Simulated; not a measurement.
## λ, α²F and ρ(T) of CaPb in the L10 ordering

How good a conductor is CaPb in the L10 ordering when only phonons scatter, and how much computing does the answer need?

Program: an electronic-structure code. Level of theory: DFT PBEsol, scalar-relativistic, plane waves, PAW. Results are calculated unless marked as measured.

The structure was built from a prototype and need not be the compound's stable phase.

### Step 1. Set-up

The structure is tetragonal, space group P4/mmm (No. 123). Conventional cell: a = 3.736 Å, b = 3.736 Å, c = 5.284 Å, α = 90.00°, β = 90.00°, γ = 90.00°. Nearest to Ca lie 4 Ca at 3.74 Å and 8 Pb at 3.74 Å. Pb has 4 Pb at 3.74 Å and 8 Ca at 3.74 Å nearest. Farther neighbours are not listed.

Coordinates:

```cif
data_structure
_symmetry_space_group_name_H-M 'P4/mmm'
_symmetry_Int_Tables_number 123
_cell_length_a 3.7362
_cell_length_b 3.7362
_cell_length_c 5.2838
_cell_angle_alpha 90.000
_cell_angle_beta 90.000
_cell_angle_gamma 90.000
_cell_volume 73.76
loop_
_atom_site_label
_atom_site_type_symbol
_atom_site_symmetry_multiplicity
_atom_site_Wyckoff_symbol
_atom_site_fract_x
_atom_site_fract_y
_atom_site_fract_z
_atom_site_occupancy
Ca1 Ca 1 a 0.00000 0.00000 0.00000 1
Pb1 Pb 1 d 0.50000 0.50000 0.50000 1
```

### Step 2. Relaxation

The structure is brought to rest under this functional.

File input.yaml:

```yaml
crystal:
  lattice:
    - [3.73618, 0.0, 0.0]
    - [0.0, 3.73618, 0.0]
    - [0.0, 0.0, 5.28381]
  atoms:
    - { symbol: Ca, position: [0.0, 0.0, 0.0] }
    - { symbol: Pb, position: [0.5, 0.5, 0.5] }
kpoints:
  mp_grid: { grid: [8, 8, 6] }
hamiltonian:
  xc: pbesol
scf:
  occupations: { method: gaussian, width: 0.1 }
output:
  forces: true
  stress: true
  eigenvalues: true
  write_density: true
  write_potential: true
  elf: true
  volumetric_format: npy
relax:
  adjacent_minimum: "off"
  f_tol: 0.005
  max_steps: 80
  cell: { stress_tol: 0.05 }
```

The run is started by

```bash
$ dft run input.yaml --threads 4 --pin off --max-ram 8192MiB --backend cpu --events-out ev --progress --plain --runs-dir out
```

Numbers of over 12 decimals in the logs are rounded to 6 here.

Log:

```text
Engine: dft, aarch64-unknown-linux-gnu
Pseudopotentials: kind: paw
Pseudopotential: Ca, paw, valence charge 10, recommended cutoff 420 eV (normal), Ca.paw
Pseudopotential: Pb, paw, valence charge 14, recommended cutoff 420 eV (normal), Pb.paw
Functional definition: PBEsol
  exchange = pbesol_x
  correlation = pbesol_c
Crystal: 2 atoms, lattice volume = 73.757 Å³
Basis set: ecut = 420 eV, 1449 PW (Γ), exchange–correlation on 50×50×72 points (8 copies of the dense FFT grid, shifted against one another)
Bands: 16, of which v1, the nominal top of the filled ones, is band 12 counted from 1 (11 counted from 0)
Symmetry: 16 space group operations
Space group: P4/mmm (ITA 123), of the structure as read, at distance tolerance 4.2e-5 Å
k-points: 60 of 384
Non-local potential: Ca, projectors of the file, l = 0: 3, l = 1: 2, l = 2: 2
Non-local potential: Pb, projectors of the file, l = 0: 2, l = 1: 2, l = 2: 2, l = 3: 2
PAW form: soft (Blöchl's): semilocal exchange-correlation on the pseudo side does not see the compensation charge
PAW frozen core: Ca, regenerated for the run's functional, and the local potential with it (the file was generated under x = pbe(κ = 0.804, μ = 0.219515), c = pbe(β = 0.066725))
PAW frozen core: Pb, regenerated for the run's functional, and the local potential with it (the file was generated under x = pbe(κ = 0.804, μ = 0.219515), c = pbe(β = 0.066725))
PAW one-centre angular grid: Ca, 110 points (default); XC on 64 Gauss nodes
PAW one-centre angular grid: Pb, 590 points (default); XC on 64 Gauss nodes
Initial density: superposition of atomic densities (neutral atoms: chi_scale 0, normalization atom), corrected by the library's trained network
Initial wavefunctions: pseudopotential atomic-orbital guess
Functional: x = pbesol(κ = 0.804, μ = 0.123457), c = pbesol(β = 0.046)
SCF iter   1: F=—  HF=-13549.394196 eV  |F-HF|=—  |Δ(HF+E_count)|=         —  Δρ=2.16e-3  dr2=6.97e-3  ethr=1.77e-3  ⟨swp⟩=7.5  Hψ=5915  notcnv=0
preconditioner: auto → Kerker (q_TF=auto, 2.263 Å⁻¹)  [metal: Δε(μ)=0.058 eV  Ē_g=13.608 eV  σ=0.100 eV  W_gap=0.31  n_scr=14 (ndim 8)  ℏωp=17.3 eV  f_vac=0.000  D(μ)=1.13/eV (n_scr^D=2)]
SCF iter   2: F=—  HF=-13549.394120 eV  |F-HF|=—  |Δ(HF+E_count)|=   7.56e-5  Δρ=9.26e-4  dr2=1.26e-3  ethr=2.90e-5  ⟨swp⟩=1.3  Hψ=1523  notcnv=0  defer=2
SCF iter   3: F=—  HF=-13549.393873 eV  |F-HF|=—  |Δ(HF+E_count)|=   2.47e-4  Δρ=2.63e-4  dr2=1.87e-4  ethr=5.23e-6  ⟨swp⟩=2.1  Hψ=1191  notcnv=0  defer=2
SCF iter   4: F=—  HF=-13549.393832 eV  |F-HF|=—  |Δ(HF+E_count)|=   4.05e-5  Δρ=8.21e-5  dr2=1.60e-5  ethr=7.80e-7  ⟨swp⟩=2.0  Hψ=1072  notcnv=0  defer=2
SCF iter   5: F=—  HF=-13549.393790 eV  |F-HF|=—  |Δ(HF+E_count)|=   4.18e-5  Δρ=2.62e-5  dr2=1.12e-6  ethr=6.66e-8  ⟨swp⟩=2.0  Hψ=1080  notcnv=0  defer=2
SCF iter   6: F=-13549.393790 eV  HF=-13549.393790 eV  |F-HF|=1.95e-8  |Δ(HF+E_count)|=   1.45e-7  Δρ=6.45e-6  dr2=5.25e-8  ethr=4.17e-10  ⟨swp⟩=7.6  Hψ=6408  notcnv=0
SCF 1 converged in 6 iterations: F = -13549.393790 eV  dr2 = 5.25e-8
  greatest PAW one-centre occupation: 0.996 electrons in one spin orbital (limit 2), on the Ca atom at site 0 (counted from 0), in its partial waves of l = 0
relax step   1: F+E_penalty+E_count = -13549.39379032 eV  Δ(F+E_penalty+E_count) = +0.000e0 eV  max|allowed force component| = 1.893e-29 eV/Å  Δτ_max = 0.0000 Å  P = -5.643 GPa  Ω = 73.757 Å³  (6 SCF iters, dr2 threshold 1.00e-7 eV, accepted)
Crystal: 2 atoms, lattice volume = 67.118 Å³
Basis set: ecut = 420 eV, 1297 PW (Γ), exchange–correlation on 50×50×72 points (8 copies of the dense FFT grid, shifted against one another)
Initial density: handed on by an earlier stage of this run
Initial wavefunctions: those handed on with the density
iter 1 solved again at ethr=1.88e-4 eV; its pass at ethr=3.10e-3 eV (dr2=4.52e-2 eV) is discarded
SCF iter   1: F=—  HF=-13549.648799 eV  |F-HF|=—  |Δ(HF+E_count)|=         —  Δρ=4.38e-3  dr2=4.63e-2  ethr=1.88e-4  ⟨swp⟩=1.0  Hψ=6746  notcnv=0
preconditioner: auto → Kerker (q_TF=auto, 2.299 Å⁻¹)  [metal: Δε(μ)=0.057 eV  Ē_g=13.504 eV  σ=0.100 eV  W_gap=0.31  n_scr=14 (ndim 8)  ℏωp=18.1 eV  f_vac=0.000  D(μ)=0.76/eV (n_scr^D=2)]
SCF iter   2: F=—  HF=-13549.639061 eV  |F-HF|=—  |Δ(HF+E_count)|=   9.74e-3  Δρ=2.66e-3  dr2=1.66e-2  ethr=1.88e-4  ⟨swp⟩=2.0  Hψ=1259  notcnv=0
SCF iter   3: F=—  HF=-13549.634296 eV  |F-HF|=—  |Δ(HF+E_count)|=   4.76e-3  Δρ=5.13e-4  dr2=4.41e-4  ethr=6.91e-5  ⟨swp⟩=2.0  Hψ=1240  notcnv=0
SCF iter   4: F=—  HF=-13549.634258 eV  |F-HF|=—  |Δ(HF+E_count)|=   3.84e-5  Δρ=1.32e-4  dr2=1.86e-5  ethr=1.84e-6  ⟨swp⟩=2.2  Hψ=1226  notcnv=0
SCF iter   5: F=—  HF=-13549.634244 eV  |F-HF|=—  |Δ(HF+E_count)|=   1.34e-5  Δρ=3.42e-5  dr2=9.64e-7  ethr=7.74e-8  ⟨swp⟩=2.1  Hψ=1440  notcnv=0
SCF iter   6: F=-13549.634244 eV  HF=-13549.634244 eV  |F-HF|=1.11e-8  |Δ(HF+E_count)|=   1.86e-7  Δρ=6.12e-6  dr2=4.81e-8  ethr=8.33e-10  ⟨swp⟩=10.4  Hψ=7060  notcnv=0
SCF 2 converged in 6 iterations: F = -13549.634244 eV  dr2 = 4.81e-8
relax step   2: F+E_penalty+E_count = -13549.63424395 eV  Δ(F+E_penalty+E_count) = -2.405e-1 eV  max|allowed force component| = 1.009e-28 eV/Å  Δτ_max = 0.0000 Å  P = -4.484 GPa  Ω = 67.118 Å³  energy of the carried Pulay correction = +3.414e-4 eV  (6 SCF iters, dr2 threshold 2.00e-7 eV, accepted)
Crystal: 2 atoms, lattice volume = 60.617 Å³
Basis set: ecut = 420 eV, 1179 PW (Γ), exchange–correlation on 50×50×72 points (8 copies of the dense FFT grid, shifted against one another)
iter 1 solved again at ethr=2.15e-4 eV; its pass at ethr=3.10e-3 eV (dr2=5.16e-2 eV) is discarded
SCF iter   1: F=—  HF=-13549.809157 eV  |F-HF|=—  |Δ(HF+E_count)|=         —  Δρ=5.16e-3  dr2=5.29e-2  ethr=2.15e-4  ⟨swp⟩=1.0  Hψ=6880  notcnv=0
preconditioner: auto → Kerker (q_TF=auto, 2.338 Å⁻¹)  [metal: Δε(μ)=0.067 eV  Ē_g=13.741 eV  σ=0.100 eV  W_gap=0.33  n_scr=14 (ndim 8)  ℏωp=19.1 eV  f_vac=0.000  D(μ)=0.75/eV (n_scr^D=2)]
SCF iter   2: F=—  HF=-13549.797654 eV  |F-HF|=—  |Δ(HF+E_count)|=   1.15e-2  Δρ=3.12e-3  dr2=1.85e-2  ethr=2.15e-4  ⟨swp⟩=2.1  Hψ=1259  notcnv=0
SCF iter   3: F=—  HF=-13549.792162 eV  |F-HF|=—  |Δ(HF+E_count)|=   5.49e-3  Δρ=6.28e-4  dr2=5.94e-4  ethr=7.70e-5  ⟨swp⟩=2.1  Hψ=1277  notcnv=0
SCF iter   4: F=—  HF=-13549.792061 eV  |F-HF|=—  |Δ(HF+E_count)|=   1.01e-4  Δρ=1.49e-4  dr2=1.72e-5  ethr=2.48e-6  ⟨swp⟩=2.1  Hψ=1152  notcnv=0
SCF iter   5: F=—  HF=-13549.792070 eV  |F-HF|=—  |Δ(HF+E_count)|=   9.06e-6  Δρ=2.37e-5  dr2=5.10e-7  ethr=7.16e-8  ⟨swp⟩=2.9  Hψ=1659  notcnv=0
SCF iter   6: F=-13549.792070 eV  HF=-13549.792070 eV  |F-HF|=3.94e-9  |Δ(HF+E_count)|=   7.68e-8  Δρ=5.75e-6  dr2=3.05e-8  ethr=8.33e-10  ⟨swp⟩=10.4  Hψ=6978  notcnv=0
SCF 3 converged in 6 iterations: F = -13549.792070 eV  dr2 = 3.05e-8
  greatest PAW one-centre occupation: 0.995 electrons in one spin orbital (limit 2), on the Ca atom at site 0 (counted from 0), in its partial waves of l = 0
relax step   3: F+E_penalty+E_count = -13549.79207040 eV  Δ(F+E_penalty+E_count) = -1.578e-1 eV  max|allowed force component| = 1.901e-29 eV/Å  Δτ_max = 0.0000 Å  P = -2.201 GPa  Ω = 60.617 Å³  energy of the carried Pulay correction = +7.087e-4 eV  (6 SCF iters, dr2 threshold 2.00e-7 eV, accepted)
[...]
relax step   4: F+E_penalty+E_count = -13549.81923501 eV  Δ(F+E_penalty+E_count) = -2.716e-2 eV  max|allowed force component| = 1.022e-28 eV/Å  Δτ_max = 0.0000 Å  P = +1.208 GPa  Ω = 55.354 Å³  energy of the carried Pulay correction = +1.033e-3 eV  (6 SCF iters, dr2 threshold 2.00e-7 eV, accepted)
[...]
relax step   5: F+E_penalty+E_count = -13549.82394866 eV  Δ(F+E_penalty+E_count) = -4.714e-3 eV  max|allowed force component| = 1.908e-29 eV/Å  Δτ_max = 0.0000 Å  P = +0.485 GPa  Ω = 56.383 Å³  energy of the carried Pulay correction = +9.672e-4 eV  (5 SCF iters, dr2 threshold 2.00e-7 eV, accepted)
[...]
relax step   6: F+E_penalty+E_count = -13549.82517943 eV  Δ(F+E_penalty+E_count) = -1.231e-3 eV  max|allowed force component| = 6.311e-30 eV/Å  Δτ_max = 0.0000 Å  P = +0.023 GPa  Ω = 56.979 Å³  energy of the carried Pulay correction = +9.298e-4 eV  (5 SCF iters, dr2 threshold 2.00e-7 eV, accepted)
Basis set: ecut = 420 eV, 1139 PW (Γ), exchange–correlation on 48×48×64 points (8 copies of the dense FFT grid, shifted against one another)
Initial wavefunctions: pseudopotential atomic-orbital guess (no wavefunctions were taken with the density)
iter 1 solved again at ethr=3.77e-7 eV; its pass at ethr=3.10e-3 eV (dr2=9.05e-5 eV) is discarded
SCF iter   1: F=—  HF=-13549.824713 eV  |F-HF|=—  |Δ(HF+E_count)|=         —  Δρ=1.49e-4  dr2=2.31e-6  ethr=3.77e-7  ⟨swp⟩=3.0  Hψ=8273  notcnv=0
preconditioner: auto → Kerker (q_TF=auto, 2.362 Å⁻¹)  [metal: Δε(μ)=0.075 eV  Ē_g=17.076 eV  σ=0.100 eV  W_gap=0.40  n_scr=14 (ndim 8)  ℏωp=23.1 eV  f_vac=0.000  D(μ)=0.64/eV (n_scr^D=2)]
SCF iter   2: F=—  HF=-13549.824697 eV  |F-HF|=—  |Δ(HF+E_count)|=   1.61e-5  Δρ=7.73e-5  dr2=5.68e-7  ethr=9.63e-9  ⟨swp⟩=2.1  Hψ=1363  notcnv=0
SCF iter   3: F=—  HF=-13549.824697 eV  |F-HF|=—  |Δ(HF+E_count)|=   3.18e-7  Δρ=8.90e-6  dr2=1.70e-8  ethr=2.37e-9  ⟨swp⟩=2.0  Hψ=1317  notcnv=0
SCF iter   4: F=—  HF=-13549.824697 eV  |F-HF|=—  |Δ(HF+E_count)|=   1.29e-9  Δρ=7.06e-7  dr2=8.57e-10  ethr=7.07e-11  ⟨swp⟩=2.5  Hψ=1369  notcnv=0
SCF iter   5: F=—  HF=-13549.824697 eV  |F-HF|=—  |Δ(HF+E_count)|=  1.71e-10  Δρ=3.52e-7  dr2=1.74e-10  ethr=3.57e-12  ⟨swp⟩=2.5  Hψ=1437  notcnv=0
SCF iter   6: F=-13549.824697 eV  HF=-13549.824697 eV  |F-HF|=5.46e-12  |Δ(HF+E_count)|=  5.64e-11  Δρ=9.44e-8  dr2=1.31e-11  ethr=1.00e-12  ⟨swp⟩=5.1  Hψ=4816  notcnv=0
SCF 7 converged in 6 iterations: F = -13549.824697 eV  dr2 = 1.31e-11
relax step   7: F+E_penalty+E_count = -13549.82469742 eV  Δ(F+E_penalty+E_count) = +4.820e-4 eV  max|allowed force component| = 6.311e-30 eV/Å  Δτ_max = 0.0000 Å  P = +0.015 GPa  Ω = 56.979 Å³  stress off target by 1.79e-2 GPa  SCF on the basis re-selected at this cell (its energy is not comparable with the rows above)  (6 SCF iters)
basis re-selected at this cell: Δ(F+E_penalty+E_count) = +4.820e-4 eV, ΔP = -0.008 GPa vs the last step (what re-selecting the basis moved, of the pressure what is left beyond the Pulay correction that the steps carried, after the strain that the cell walked since its last selection, with what the two solves' SCF thresholds leave and, on support functions, any second-order correction that the steps lacked; it is no measure of the basis error at this ecutwfc). The dense FFT grid was sized anew with the basis: this SCF ran on 24×24×32 points, the steps before it on 25×25×36, so part of this shift can come from that change (see relax.cell in the input reference). [rest of the remark cut]
SCF converged after 6 iterations
Free energy (F): -13549.824697 eV
Harris-Foulkes:  -13549.824697 eV  (|F-HF|=5.46e-12)
Internal energy: -13549.821504 eV  (E = F + TS)
E sigma→0 (E₀):  -13549.823101 eV
Entropy (-TS):   -0.003193 eV (-1.597 meV/atom)
Fermi energy:    9.809185 eV
--- Per-component energies (eV) ---
  E_band       = -171.484188
  E_kinetic    = 570.047835
  E_local      = -1744.371504  (includes V_loc(G=0)·N_el)
  E_nonlocal   = 416.156080
  E_hartree    = 647.513939
  E_xc         = -354.785045
  E_vxc        = -303.261429  (∫ρ·V_xc dr)
  E_paw        = -11095.239056  (= ΣΔE_a)
  E_vpaw       = -405.083109  (= ΣTr[D̂ρ^β])
  E_aug_tail   = 0.000040  (compensation charges beyond the density's cutoff)
  E_ewald      = -1989.324704
  E_core_change = 0.180911  (= ΣΔE_core)
  E_smearing   = -0.003193  (= −TS)
  E_closure    = 0.000000  (closes the sum)
  Σ components = -13549.824697   (vs F -13549.824697, Δ=0.00e0)
--- Forces (eV/Å), atoms counted from 1 ---
  atom   1  Ca     0.00000000    -0.00000000     0.00000000
  atom   2  Pb     0.00000000     0.00000000     0.00000000
  max |Σ_I F_I| component: 1.26e-29 eV/Å
--- Stress (GPa, compression-positive) ---
        0.014255       0.000000       0.000000
        0.000000       0.014255       0.000000
        0.000000       0.000000       0.017879
  P = ⅓ Tr σ = 0.0155 GPa (0.155 kbar)
--- Band table (eV; the first three rows and the last of 60) ---
  k-point 0: bands = [... 8 lower, -6.7052, -0.3416, 9.1484, 9.7576, 10.9272, 13.1828, 13.1828, 13.6544]
  k-point 1: bands = [... 8 lower, -6.7049, -0.2051, 7.5269, 10.9445, 11.2048, 12.5121, 12.5121, 14.3179]
  k-point 2: bands = [... 8 lower, -6.7031, 0.1078, 6.0636, 10.9803, 11.9734, 11.9734, 12.2395, 14.3058]
  k-point 59: bands = [... 8 lower, -6.5795, 3.3456, 7.5507, 7.5507, 8.0100, 13.1149, 13.2467, 13.2467]
--- Relaxed structure (6 steps of the walk, 6 accepted, 1 SCFs on fresh bases) ---
  F+E_penalty+E_count = -13549.82469742 eV   max|allowed force component| = 6.311e-30 eV/Å   (the final SCF, on the basis selected at the relaxed cell)
  cell:  # Å, volume = 56.9786 Å³
    - [3.534930, 0, 0.0]
    - [0, 3.534930, 0.0]
    - [0.0, 0.0, 4.559841]
  atoms:
    - { symbol: Ca, position: [0, 0, 0.0] }
    - { symbol: Pb, position: [0.5, 0.5, 0.5] }
```

It took 6.8 s on 4 threads of Arm Neoverse V2, shared host; peak memory 0.4 GiB.

Relaxation path:

```csv
step,energy less that of the first step (eV),largest force component (eV/Å),pressure (GPa),volume (Å³)
1,0.0000,0.0000,-5.64,73.76
2,-0.2405,0.0000,-4.48,67.12
3,-0.3983,0.0000,-2.20,60.62
4,-0.4254,0.0000,1.21,55.35
5,-0.4302,0.0000,0.48,56.38
6,-0.4314,0.0000,0.02,56.98
7*,-0.4309,0.0000,0.02,56.98
```

Relaxation steps marked * repeat the geometry before them on a plane-wave basis chosen anew for their cell, so energy and pressure can jump there.

Forces are held to the 16 operations that the run works with; a distortion that breaks them can't arise in this run.

```csv
cell as run,before,after,change
a (Å),3.736,3.535,-5.4 %
b (Å),3.736,3.535,-5.4 %
c (Å),5.284,4.560,-13.7 %
volume (Å³/atom),36.88,28.49,-22.7 %
```

Final coordinates:

```xyz
2
Lattice="3.5349 0.0000 0.0000 0.0000 3.5349 0.0000 0.0000 0.0000 4.5598" Properties=species:S:1:pos:R:3 pbc="T T T"
Ca    0.0000    0.0000    0.0000
Pb    1.7675    1.7675    2.2799
```

Numbers from this step:

```yaml
pressure: 0.01546 GPa
volume_per_atom: 28.49 Å³
metallic_on_mesh: yes
gap_on_the_k_mesh: 0 eV
```

Valence density in the ac plane at fractional y = 0.000, with atoms of Ca within 0.2 Å of it. It is the smooth field of the valence electrons, not physical close to the nuclei.

Values in e/Å³, 18 rows by 14 columns, each cell a mean:
```
6.1 5.0 3.0 1.0 0.3 0.1 0.1 0.1 0.1 0.1 0.4 1.4 3.4 5.4
3.9 3.1 1.8 0.6 0.2 0.1 0.1 0.1 0.1 0.1 0.2 0.8 2.0 3.4
1.6 1.3 0.7 0.3 0.1 0.1 0.1 0.1 0.1 0.1 0.1 0.4 0.8 1.4
0.4 0.3 0.2 0.1 0.1 0.1 0.1 0.1 0.1 0.1 0.1 0.1 0.2 0.4
0.1 0.1 0.1 0.1 0.1 0.1 0.1 0.1 0.1 0.1 0.1 0.1 0.1 0.1
0.1 0.1 0.1 0.1 0.1 0.1 0.1 0.1 0.1 0.1 0.1 0.1 0.1 0.1
0.1 0.1 0.1 0.1 0.1 0.1 0.1 0.1 0.1 0.1 0.1 0.1 0.1 0.1
0.1 0.1 0.1 0.1 0.1 0.1 0.1 0.1 0.1 0.1 0.1 0.1 0.1 0.1
0.1 0.1 0.1 0.1 0.1 0.1 0.1 0.1 0.1 0.1 0.1 0.1 0.1 0.1
0.1 0.1 0.1 0.1 0.1 0.1 0.1 0.1 0.1 0.1 0.1 0.1 0.1 0.1
0.1 0.1 0.1 0.1 0.1 0.1 0.1 0.1 0.1 0.1 0.1 0.1 0.1 0.1
0.1 0.1 0.1 0.1 0.1 0.1 0.1 0.1 0.1 0.1 0.1 0.1 0.1 0.1
0.1 0.1 0.1 0.1 0.1 0.1 0.1 0.1 0.1 0.1 0.1 0.1 0.1 0.1
0.3 0.2 0.2 0.1 0.1 0.1 0.1 0.1 0.1 0.1 0.1 0.1 0.2 0.2
1.2 1.0 0.5 0.2 0.1 0.1 0.1 0.1 0.1 0.1 0.1 0.3 0.6 1.0
3.4 2.7 1.5 0.5 0.2 0.1 0.1 0.1 0.1 0.1 0.2 0.7 1.8 2.9
5.7 4.7 2.8 1.0 0.2 0.1 0.1 0.1 0.1 0.1 0.3 1.3 3.1 5.0
6.7 5.7 3.5 1.2 0.3 0.1 0.1 0.0 0.1 0.1 0.4 1.7 3.9 6.1
```
Columns run along a (3.5 Å), rows up along c (4.6 Å). Atoms in or near the plane, at fractional coordinates: Ca at (0.00, 0.00).

Electrostatic potential energy in the ac plane at fractional y = 0.000, with atoms of Ca within 0.2 Å of it. With pseudopotentials it is smooth inside the atoms' cores, unlike the true potential.

Ten even steps from '0' (-51 eV) to '9' (12 eV), each cell a mean:
```
00268999987510
12478999998642
45689999998765
77899999999887
99999999999999
99999999999999
99999999999999
99999999999999
99999999999999
99999999999999
99999999999999
99999999999999
99999999999999
88899999999988
56789999998876
12578999998642
00268999987520
00158899987410
```
Columns run along a (3.5 Å; values clipped at the 3rd and 97th percentile), rows up along c (4.6 Å). Atoms in or near the plane, at fractional coordinates: Ca at (0.00, 0.00).

ELF in the ac plane at fractional y = 0.000, with atoms of Ca within 0.2 Å of it. It is the smooth field of the valence electrons, not physical close to the nuclei.

Values, 18 rows by 14 columns, each cell a mean:
```
0.80 0.83 0.85 0.70 0.26 0.05 0.05 0.07 0.04 0.06 0.36 0.77 0.85 0.83
0.85 0.85 0.80 0.54 0.15 0.05 0.09 0.12 0.08 0.05 0.22 0.63 0.82 0.85
0.79 0.74 0.58 0.26 0.08 0.09 0.17 0.22 0.15 0.08 0.10 0.34 0.62 0.76
0.40 0.32 0.18 0.08 0.09 0.17 0.27 0.31 0.26 0.15 0.08 0.10 0.21 0.35
0.06 0.05 0.05 0.08 0.17 0.27 0.33 0.35 0.32 0.25 0.14 0.07 0.05 0.05
0.04 0.06 0.09 0.16 0.24 0.30 0.33 0.34 0.33 0.29 0.22 0.14 0.08 0.05
0.09 0.11 0.15 0.22 0.27 0.30 0.31 0.31 0.31 0.29 0.26 0.20 0.14 0.10
0.14 0.16 0.19 0.23 0.26 0.28 0.28 0.28 0.28 0.28 0.26 0.22 0.18 0.15
0.15 0.17 0.20 0.24 0.26 0.27 0.27 0.28 0.27 0.27 0.26 0.23 0.19 0.17
0.15 0.16 0.19 0.24 0.26 0.28 0.28 0.28 0.28 0.27 0.26 0.23 0.19 0.16
0.11 0.13 0.17 0.23 0.27 0.29 0.30 0.30 0.30 0.29 0.26 0.21 0.16 0.12
0.05 0.06 0.10 0.17 0.25 0.30 0.33 0.33 0.32 0.30 0.23 0.15 0.09 0.06
0.05 0.05 0.05 0.10 0.18 0.28 0.33 0.35 0.33 0.26 0.16 0.08 0.05 0.05
0.28 0.22 0.12 0.07 0.10 0.20 0.29 0.33 0.28 0.18 0.09 0.07 0.14 0.24
0.74 0.68 0.49 0.20 0.07 0.10 0.19 0.24 0.17 0.09 0.08 0.26 0.54 0.70
0.85 0.84 0.79 0.49 0.13 0.06 0.10 0.14 0.09 0.05 0.19 0.59 0.80 0.85
0.81 0.84 0.84 0.68 0.24 0.05 0.05 0.08 0.05 0.05 0.34 0.75 0.85 0.83
0.76 0.81 0.85 0.74 0.30 0.05 0.04 0.05 0.04 0.06 0.42 0.80 0.85 0.80
```
Columns run along a (3.5 Å), rows up along c (4.6 Å). Atoms in or near the plane, at fractional coordinates: Ca at (0.00, 0.00).

The largest force is now zero by symmetry and the largest stress component 0.018 GPa.

### Step 3. Relaxation

The cell moved far, so the relaxation is started again from the new cell to confirm it.

input.yaml, the sections that differ from step 2:

```yaml
crystal:
  lattice:
    - [3.5349300774, 0.0, 0.0]
    - [0.0, 3.5349300774, 0.0]
    - [0.0, 0.0, 4.559841483]
  atoms:
    - { symbol: Ca, position: [0.0, 0.0, 0.0] }
    - { symbol: Pb, position: [0.5, 0.5, 0.5] }
output:
  forces: true
  stress: true
  eigenvalues: true
# kpoints, hamiltonian, scf, relax: as in step 2
```

Log:

```text
[the first part of the log is left out]
  E_xc         = -354.785046
  E_vxc        = -303.261430  (∫ρ·V_xc dr)
  E_paw        = -11095.239054  (= ΣΔE_a)
  E_vpaw       = -405.083090  (= ΣTr[D̂ρ^β])
  E_aug_tail   = 0.000040  (compensation charges beyond the density's cutoff)
  E_ewald      = -1989.324704
  E_core_change = 0.180911  (= ΣΔE_core)
  E_smearing   = -0.003193  (= −TS)
  E_closure    = 0.000000  (closes the sum)
  Σ components = -13549.824697   (vs F -13549.824697, Δ=0.00e0)
[...]
--- Stress (GPa, compression-positive) ---
        0.014247       0.000000       0.000000
        0.000000       0.014247       0.000000
        0.000000       0.000000       0.017885
  P = ⅓ Tr σ = 0.0155 GPa (0.155 kbar)
--- Band table (eV; the first three rows and the last of 60) ---
[...]
--- Relaxed structure (1 steps of the walk, 1 accepted, 1 SCFs on fresh bases) ---
[...]
cell:  # Å, volume = 56.9786 Å³
    - [3.5349300774, 0.0, 0.0]
    - [0.0, 3.5349300774, 0.0]
    - [0.0, 0.0, 4.559841483]
  atoms:
    - { symbol: Ca, position: [0.0, 0.0, 0.0] }
    - { symbol: Pb, position: [0.5, 0.5, 0.500000] }
```

The job ended after 1.6 s (4 threads; peak memory 0.38 GiB; 5.5 s of CPU time).

Little changed from the start: no atom moved by 0.005 Å and no cell edge by 0.1 %.

The largest force is now zero by symmetry and the largest stress component 0.018 GPa.

(Part 1 of 3 ends here.)

[Logs are printed without paths, hosts, clocks, repeated set-up lines and the standing remarks that a program may print on its own settings, such as how far it seeks lower states.]

[Hosts, paths, dates, database ids (printed as entryN), source tags and the programs' standing remarks are cut or masked in the printed files.]
